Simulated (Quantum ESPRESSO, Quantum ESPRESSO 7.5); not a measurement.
# 1T-NiI2, 1 layer: vacuum convergence

Wanted: the cheapest sound input for 1T-NiI2, 1 layer, from a series that sets result against time.

Method: plane-wave DFT, PBE, GBRV ultrasoft pseudopotentials, in Quantum ESPRESSO 7.5.

### Step 1. Set-up

The cell holds 3 atoms: 2 I and 1 Ni. Cell: a = 3.970 Å, b = 3.970 Å, c = 26.403 Å, α = 90.0°, β = 90.0°, γ = 120.0°. It derives from NiI2. Vacuum lies along c.

### Step 2. SCF with pw.x: 24 Å of vacuum

The first run is the reference of the series.

File c0.in:

```
&control
  prefix = 'c0'
  outdir = './out'
  pseudo_dir = './pseudo'
  calculation = 'scf'
  tprnfor = .true.
/
&system
  ibrav = 0
  nat = 3
  ntyp = 2
  ecutwfc = 40
  ecutrho = 200
  occupations = 'smearing'
  smearing = 'fd'
  degauss = 0.004
  nspin = 2
  starting_magnetization(2) = 0.33
/
&electrons
  conv_thr = 1e-07
  mixing_beta = 0.4
  electron_maxstep = 120
  mixing_mode = 'local-TF'
/
ATOMIC_SPECIES
  I   126.9045  i_pbe_v1.uspp.F.UPF
  Ni  58.6934  ni_pbe_v1.4.uspp.F.UPF
CELL_PARAMETERS angstrom
  3.97000000000000 0.00000000000000 0.00000000000000
  -1.98500000000000 3.43812085302422 0.00000000000000
  0.00000000000000 0.00000000000000 26.40342311436556
ATOMIC_POSITIONS crystal
  I   0.666666666667 0.333333333333 0.454486524267
  Ni  0.000000000000 0.000000000000 0.500000000000
  I   0.333333333333 0.666666666667 0.545513475733
K_POINTS automatic
  6 6 1 0 0 0
```

On the command line:

```
OMP_NUM_THREADS=1 mpirun -n 4 pw.x -nk 2 -in c0.in > c0.out
```

The program printed:

```text
Program PWSCF v.7.5 starts
[citation notice left out]

     Parallel version (MPI & OpenMP), running on       4 processor cores
     Number of MPI processes:                 4
     Threads/MPI process:                     1

     MPI processes distributed on     1 nodes
[...]
Current dimensions of program PWSCF are:
     Max number of different atomic species (ntypx) = 10
     Max number of k-points (npk) =  40000
     Max angular momentum in pseudopotentials (lmaxx) =  4
     Message from routine setup:
     using ibrav=0 with symmetry is DISCOURAGED, use correct ibrav instead

     K-points division:     npool     =       2
     R & G space division:  proc/nbgrp/npool/nimage =       2
     Subspace diagonalization in iterative solution of the eigenvalue problem:
     a serial algorithm will be used

     Parallelization info
     --------------------
     sticks:   dense  smooth     PW     G-vecs:    dense   smooth      PW
     Min         384     312     93                58038    41409    6709
     Max         385     313     94                58059    41412    6726
     Sum         769     625    187               116097    82821   13435

     Using Slab Decomposition

     bravais-lattice index     =            0
     lattice parameter (alat)  =       7.5022  a.u.
     unit-cell volume          =    2432.0275 (a.u.)^3
     number of atoms/cell      =            3
     number of atomic types    =            2
     number of electrons       =        32.00
     number of Kohn-Sham states=           20
     kinetic-energy cutoff     =      40.0000  Ry
     charge density cutoff     =     200.0000  Ry
     scf convergence threshold =      1.0E-07
     mixing beta               =       0.4000
     number of iterations used =            8  local-TF  mixing
     Exchange-correlation=  SLA  PW   PBX  PBC
                           (   1   4   3   4   0   0   0)

     celldm(1)=   7.502213  celldm(2)=   0.000000  celldm(3)=   0.000000
     celldm(4)=   0.000000  celldm(5)=   0.000000  celldm(6)=   0.000000

     crystal axes: (cart. coord. in units of alat)
               a(1) = (   1.000000   0.000000   0.000000 )
               a(2) = (  -0.500000   0.866025   0.000000 )
               a(3) = (   0.000000   0.000000   6.650736 )

     reciprocal axes: (cart. coord. in units 2 pi/alat)
               b(1) = (  1.000000  0.577350 -0.000000 )
               b(2) = (  0.000000  1.154701  0.000000 )
               b(3) = (  0.000000 -0.000000  0.150359 )

     PseudoPot. # 1 for I  read from file:
     ./pseudo/i_pbe_v1.uspp.F.UPF
     Pseudo is Ultrasoft + core correction, Zval =  7.0
     Generated by new atomic code, or converted to UPF format
     Using radial grid of  893 points,  6 beta functions with:
                l(1) =   0
                l(2) =   0
                l(3) =   1
                l(4) =   1
                l(5) =   2
                l(6) =   2
     Q(r) pseudized with  8 coefficients,  rinner =    1.500   1.500   1.500
                                                       1.500   1.500

     PseudoPot. # 2 for Ni read from file:
     ./pseudo/ni_pbe_v1.4.uspp.F.UPF
     Pseudo is Ultrasoft + core correction, Zval = 18.0
     Generated by new atomic code, or converted to UPF format
     Using radial grid of  865 points,  6 beta functions with:
                l(1) =   0
                l(2) =   0
                l(3) =   1
                l(4) =   1
                l(5) =   2
                l(6) =   2
     Q(r) pseudized with 10 coefficients,  rinner =    0.980   0.980   0.980
                                                       0.980   0.980

     atomic species   valence    mass     pseudopotential
     I                 7.00   126.90450     I ( 1.00)
     Ni               18.00    58.69340     Ni( 1.00)

     Starting magnetic structure
     atomic species   magnetization
     I               0.000
     Ni              0.330

     12 Sym. Ops., with inversion, found

   Cartesian axes

     site n.     atom                  positions (alat units)
         1        I      tau(   1) = (   0.5000000   0.2886751   3.0226700  )
         2        Ni     tau(   2) = (   0.0000000   0.0000000   3.3253682  )
         3        I      tau(   3) = (  -0.0000000   0.5773503   3.6280663  )

     number of k points=     7  Fermi-Dirac smearing, width (Ry)=  0.0040
                       cart. coord. in units 2pi/alat
        k(    1) = (   0.0000000   0.0000000   0.0000000), wk =   0.0277778
        k(    2) = (   0.0000000   0.1924501   0.0000000), wk =   0.1666667
        k(    3) = (   0.0000000   0.3849002   0.0000000), wk =   0.1666667
        k(    4) = (   0.0000000  -0.5773503   0.0000000), wk =   0.0833333
        k(    5) = (   0.1666667   0.2886751   0.0000000), wk =   0.1666667
        k(    6) = (   0.1666667   0.4811252   0.0000000), wk =   0.3333333
        k(    7) = (   0.3333333   0.5773503   0.0000000), wk =   0.0555556

     Dense  grid:   116097 G-vectors     FFT dimensions: (  36,  36, 225)

     Smooth grid:    82821 G-vectors     FFT dimensions: (  32,  32, 216)

     Estimated max dynamical RAM per process >     163.40 MB

     Estimated total dynamical RAM >     596.92 MB

     Check: negative core charge=   -0.000003
     Generating pointlists ...
     new r_m :   0.2689 (alat units)  2.0174 (a.u.) for type    1
     new r_m :   0.2689 (alat units)  2.0174 (a.u.) for type    2

     Initial potential from superposition of free atoms

     starting charge      29.9998, renormalised to      32.0000

     negative rho (up, down):  1.175E-03 5.769E-04
     Starting wfcs are   21 randomized atomic wfcs

     total cpu time spent up to now is        2.5 secs

     per-process dynamical memory:    64.4 Mb

     Self-consistent Calculation

     iteration #  1     ecut=    40.00 Ry     beta= 0.40
     Davidson diagonalization with overlap
     ethr =  1.00E-02,  avg # of iterations =  7.6

     negative rho (up, down):  4.732E-02 5.727E-03

     total cpu time spent up to now is        6.6 secs

     total energy              =    -469.85814684 Ry
     estimated scf accuracy    <      41.10807032 Ry

     total magnetization       =     1.27 Bohr mag/cell
     absolute magnetization    =     2.02 Bohr mag/cell

     iteration #  2     ecut=    40.00 Ry     beta= 0.40
[...]
negative rho (up, down):  3.182E-02 6.052E-03

[...]
total energy              =    -474.45973334 Ry
     estimated scf accuracy    <       1.33132505 Ry

[...]
negative rho (up, down):  3.522E-03 7.066E-03

[...]
total energy              =    -474.54320137 Ry
     estimated scf accuracy    <       0.03999134 Ry

     total magnetization       =     1.98 Bohr mag/cell
     absolute magnetization    =     2.08 Bohr mag/cell

     iteration #  5     ecut=    40.00 Ry     beta= 0.40
[...]
negative rho (up, down):  2.315E-03 2.774E-03

[...]
total energy              =    -474.54746280 Ry
     estimated scf accuracy    <       0.00489140 Ry

     total magnetization       =     1.93 Bohr mag/cell
     absolute magnetization    =     2.03 Bohr mag/cell

     iteration #  6     ecut=    40.00 Ry     beta= 0.40
[...]
negative rho (up, down):  1.833E-03 1.801E-03

[...]
total energy              =    -474.54787493 Ry
     estimated scf accuracy    <       0.00115428 Ry

     total magnetization       =     1.95 Bohr mag/cell
     absolute magnetization    =     2.05 Bohr mag/cell

     iteration #  7     ecut=    40.00 Ry     beta= 0.40
[...]
negative rho (up, down):  1.252E-04 5.873E-04

[...]
total energy              =    -474.54776578 Ry
     estimated scf accuracy    <       0.00071175 Ry

     total magnetization       =     1.96 Bohr mag/cell
     absolute magnetization    =     2.05 Bohr mag/cell

     iteration #  8     ecut=    40.00 Ry     beta= 0.40
[...]
negative rho (up, down):  1.624E-05 3.181E-04

[...]
total energy              =    -474.54789358 Ry
     estimated scf accuracy    <       0.00018119 Ry

     total magnetization       =     1.96 Bohr mag/cell
     absolute magnetization    =     2.06 Bohr mag/cell

     iteration #  9     ecut=    40.00 Ry     beta= 0.40
[...]
negative rho (up, down):  4.349E-04 7.528E-04

[...]
total energy              =    -474.54792906 Ry
     estimated scf accuracy    <       0.00015284 Ry

     total magnetization       =     1.96 Bohr mag/cell
     absolute magnetization    =     2.05 Bohr mag/cell

     iteration # 10     ecut=    40.00 Ry     beta= 0.40
[...]
negative rho (up, down):  3.976E-04 9.579E-04

[...]
total energy              =    -474.54792723 Ry
     estimated scf accuracy    <       0.00012961 Ry

     total magnetization       =     1.96 Bohr mag/cell
     absolute magnetization    =     2.05 Bohr mag/cell

     iteration # 11     ecut=    40.00 Ry     beta= 0.40
[...]
negative rho (up, down):  7.856E-04 1.528E-03

[...]
total energy              =    -474.54792468 Ry
     estimated scf accuracy    <       0.00006917 Ry

     total magnetization       =     1.96 Bohr mag/cell
     absolute magnetization    =     2.05 Bohr mag/cell

     iteration # 12     ecut=    40.00 Ry     beta= 0.40
[...]
negative rho (up, down):  1.141E-03 1.802E-03

[...]
total energy              =    -474.54793623 Ry
     estimated scf accuracy    <       0.00003986 Ry

     total magnetization       =     1.96 Bohr mag/cell
     absolute magnetization    =     2.05 Bohr mag/cell

     iteration # 13     ecut=    40.00 Ry     beta= 0.40
[...]
negative rho (up, down):  7.043E-04 1.490E-03

[...]
total energy              =    -474.54794518 Ry
     estimated scf accuracy    <       0.00003166 Ry

     total magnetization       =     1.96 Bohr mag/cell
     absolute magnetization    =     2.06 Bohr mag/cell

     iteration # 14     ecut=    40.00 Ry     beta= 0.40
[...]
negative rho (up, down):  5.980E-04 1.479E-03

[...]
total energy              =    -474.54795141 Ry
     estimated scf accuracy    <       0.00000182 Ry

     total magnetization       =     1.96 Bohr mag/cell
     absolute magnetization    =     2.05 Bohr mag/cell

     iteration # 15     ecut=    40.00 Ry     beta= 0.40
[...]
negative rho (up, down):  3.971E-04 1.417E-03

[...]
total energy              =    -474.54795281 Ry
     estimated scf accuracy    <       0.00000077 Ry

     total magnetization       =     1.96 Bohr mag/cell
     absolute magnetization    =     2.05 Bohr mag/cell

     iteration # 16     ecut=    40.00 Ry     beta= 0.40
[...]
negative rho (up, down):  3.777E-04 1.394E-03

     Magnetic moment per site  (integrated on atomic sphere of radius R)
     atom   1 (R=0.269)  charge=  3.7213  magn=  0.2386
     atom   2 (R=0.269)  charge= 16.8499  magn=  1.1189
     atom   3 (R=0.269)  charge=  3.7213  magn=  0.2386

[...]
End of self-consistent calculation

 ------ SPIN UP ------------

          k = 0.0000 0.0000 0.0000 ( 10331 PWs)   bands (ev):

  -106.4375 -66.9231 -66.9231 -66.6460 -17.1202 -15.0554  -7.2942  -6.8612
    -6.8612  -4.7921  -4.7921  -4.0428  -3.7254  -3.7254  -3.6997  -2.3303
    -2.3303   1.4355   1.4967   2.2606

          k = 0.0000 0.1925 0.0000 ( 10457 PWs)   bands (ev):

  -106.4375 -66.9235 -66.9233 -66.6461 -16.8880 -15.0304  -7.2133  -7.1493
    -6.7854  -5.4753  -5.0700  -4.5264  -4.0021  -3.9429  -3.3148  -2.9513
    -2.2633   1.7590   2.2099   2.3359

          k = 0.0000 0.3849 0.0000 ( 10401 PWs)   bands (ev):

  -106.4375 -66.9238 -66.9234 -66.6460 -16.2888 -15.0695  -8.1123  -7.2550
    -6.5583  -6.0056  -5.6217  -4.7178  -4.4886  -4.4479  -3.8976  -2.7428
    -2.1568   0.8738   2.6483   3.2399

          k = 0.0000-0.5774 0.0000 ( 10374 PWs)   bands (ev):

  -106.4375 -66.9238 -66.9234 -66.6460 -15.7827 -15.2683  -8.7302  -7.3493
    -6.2642  -6.0516  -5.8443  -4.7044  -4.6728  -4.5964  -4.5547  -2.5346
    -2.1155   0.5621   2.7507   3.7136

          k = 0.1667 0.2887 0.0000 ( 10415 PWs)   bands (ev):

  -106.4375 -66.9237 -66.9234 -66.6460 -16.4696 -15.0331  -7.5093  -7.3866
    -6.7903  -6.0703  -5.6562  -4.6259  -4.3777  -4.1956  -3.4465  -2.7165
    -2.6769   1.9076   2.7075   3.0303

          k = 0.1667 0.4811 0.0000 ( 10350 PWs)   bands (ev):

  -106.4375 -66.9238 -66.9234 -66.6460 -15.8511 -15.1882  -8.4086  -7.4547
    -6.9283  -6.0465  -5.7758  -4.9125  -4.6524  -4.4309  -4.1425  -2.6645
    -2.4302   1.5540   3.4824   3.7774

[...]
the Fermi energy is    -2.0008 ev

!    total energy              =    -474.54795310 Ry
     estimated scf accuracy    <       0.00000005 Ry
     smearing contrib. (-TS)   =      -0.00060675 Ry
     internal energy E=F+TS    =    -474.54734635 Ry

     The total energy is F=E-TS. E is the sum of the following terms:
     one-electron contribution =   -1983.28276968 Ry
     hartree contribution      =     992.86505788 Ry
     xc contribution           =    -132.63045185 Ry
     ewald contribution        =     648.50081730 Ry

     total magnetization       =     1.96 Bohr mag/cell
     absolute magnetization    =     2.05 Bohr mag/cell

     convergence has been achieved in  16 iterations

     negative rho (up, down):  3.777E-04 1.394E-03

     Forces acting on atoms (cartesian axes, Ry/au):

     atom    1 type  1   force =     0.00000000    0.00000000   -0.10598313
     atom    2 type  2   force =     0.00000000    0.00000000    0.00000000
     atom    3 type  1   force =    -0.00000000   -0.00000000    0.10598313

     Total force =     0.149883     Total SCF correction =     0.000229

[...]
=------------------------------------------------------------------------------=
   JOB DONE.
=------------------------------------------------------------------------------=
```

Elapsed: 47 s, on 4 MPI ranks of AMD EPYC 7R43, shared host; peak memory 0.81 GiB.

This step gave:

```
free energy             : -6456.5538 eV
energy at zero smearing : -6456.5497 eV
Fermi energy            : -2.001 eV
magnetization           : 1.96 μB
absolute magnetization  : 2.05 μB
site moments            : 0.2386, 1.119, 0.2386 μB
```

The program's own clock; routines nest. Time by routine:

```tsv
routine	wall time (s)	calls
PWSCF	46	1
electrons	42.46	1
c_bands	17.75	16
cegterg	13.39	112
sum_band	10.89	16
h_psi	10.6	553
fftw	9.77	13730
vloc_psi	9.18	553
newd	6.86	17
mix_rho	4.94	16
ffts	3.05	1911
v_of_rho	2.41	17
init_run	2.24	1
fft	1.45	438
```

The run needed 16 iterations to bring the estimated error under 1e-07 Ry; the largest force on any atom, held or free, is 2.72 eV/Å, so this geometry is far from relaxed and its levels are not those of the real material. The cell keeps a moment of 2.0 μB.

### Step 3. Potential by pp.x

plot_num = 11 writes the bare and Hartree potential. It leaves out exchange and correlation, which fade slowly, so it flattens close to the surface.

File c0.pot.in:

```
&inputpp
  prefix = 'c0'
  outdir = './out'
  filplot = 'c0.pot.dat'
  plot_num = 11
/
```

On the command line:

```
OMP_NUM_THREADS=1 mpirun -n 4 pp.x -in c0.pot.in > c0.pot.out
```

The program printed:

```text
[banner, memory and clock lines left out]
Program POST-PROC v.7.5 starts

          URL

     ./out/c0.save/

     IMPORTANT: XC functional enforced from input :
     Exchange-correlation= PBE
                           (   1   4   3   4   0   0   0)
     Any further DFT definition will be discarded
     Please, verify this is what you really want

     Check: negative core charge=   -0.000003

     negative rho (up, down):  3.777E-04 1.394E-03

     Calling punch_plot, plot_num =  11
     Writing data to file  c0.pot.dat
     Message from routine chdens:
     namelist plot not found or invalid, exiting

Note: The following floating-point exceptions are signalling: IEEE_DENORMAL
Note: The following floating-point exceptions are signalling: IEEE_DENORMAL
Note: The following floating-point exceptions are signalling: IEEE_DENORMAL
```

Wall time 3 s (4 MPI ranks); peak memory 0.23 GiB.

Read from the output:

| Property | Result |
| --- | --- |
| potential in the middle of the vacuum, over the Fermi level | 4.811 eV |

Electrostatic potential energy of an electron; zero at the Fermi level. Table of potential energy, planar mean by z:

z (Å), potential energy, planar mean (eV) and a bar from the least value:
```
      0.0        4.8 ##############################
      0.5        4.8 ##############################
      1.0        4.8 ##############################
      1.5        4.8 ##############################
      2.0        4.8 ##############################
      2.5        4.8 ##############################
      3.0        4.8 ##############################
      3.5        4.8 ##############################
      4.0        4.8 ##############################
      4.5        4.8 ##############################
      5.0        4.8 ##############################
      5.5        4.8 ##############################
      6.0        4.8 ##############################
      6.5        4.8 ##############################
      7.0        4.8 ##############################
      7.5        4.8 ##############################
      8.0        4.8 ##############################
      8.5        4.8 ##############################
      9.0        4.8 ##############################
      9.5        4.8 ##############################
     10.0        4.6 ##############################
     10.5        4.0 #############################
     11.0        1.5 #########################
     11.5       -7.6 ###########
     12.0      -14.3 
     12.5      -10.7 ######
     13.0      -10.0 #######
     13.5       -9.5 ########
     14.0      -11.7 ####
     14.5      -13.9 #
     15.0       -5.4 ##############
     15.5        2.4 ##########################
     16.0        4.2 #############################
     16.5        4.7 ##############################
     17.0        4.8 ##############################
     17.5        4.8 ##############################
     18.0        4.8 ##############################
     18.5        4.8 ##############################
     19.0        4.8 ##############################
     19.5        4.8 ##############################
     20.0        4.8 ##############################
     20.5        4.8 ##############################
     21.0        4.8 ##############################
     21.5        4.8 ##############################
     22.0        4.8 ##############################
     22.5        4.8 ##############################
     23.0        4.8 ##############################
     23.5        4.8 ##############################
     24.0        4.8 ##############################
     24.5        4.8 ##############################
     25.0        4.8 ##############################
     25.5        4.8 ##############################
     26.0        4.8 ##############################
```

Inside the slab this potential holds the local part of the pseudopotentials, which can be repulsive at the nuclei; only its value in the vacuum has a meaning of its own.

(Continued in part 2 of 3.)

[Logs are printed without paths, hosts, clocks, repeated set-up lines and the standing remarks that a program may print on its own settings, such as how far it seeks lower states.]

[Hosts, paths, dates, database ids (printed as entryN), source tags and the programs' standing remarks are cut or masked in the printed files.]

[Maps of the electrostatic potential energy from the unnamed code leave out the sawtooth potential of an applied field or a dipole correction, so their vacuum need not be flat; planar profiles and work functions include it.]
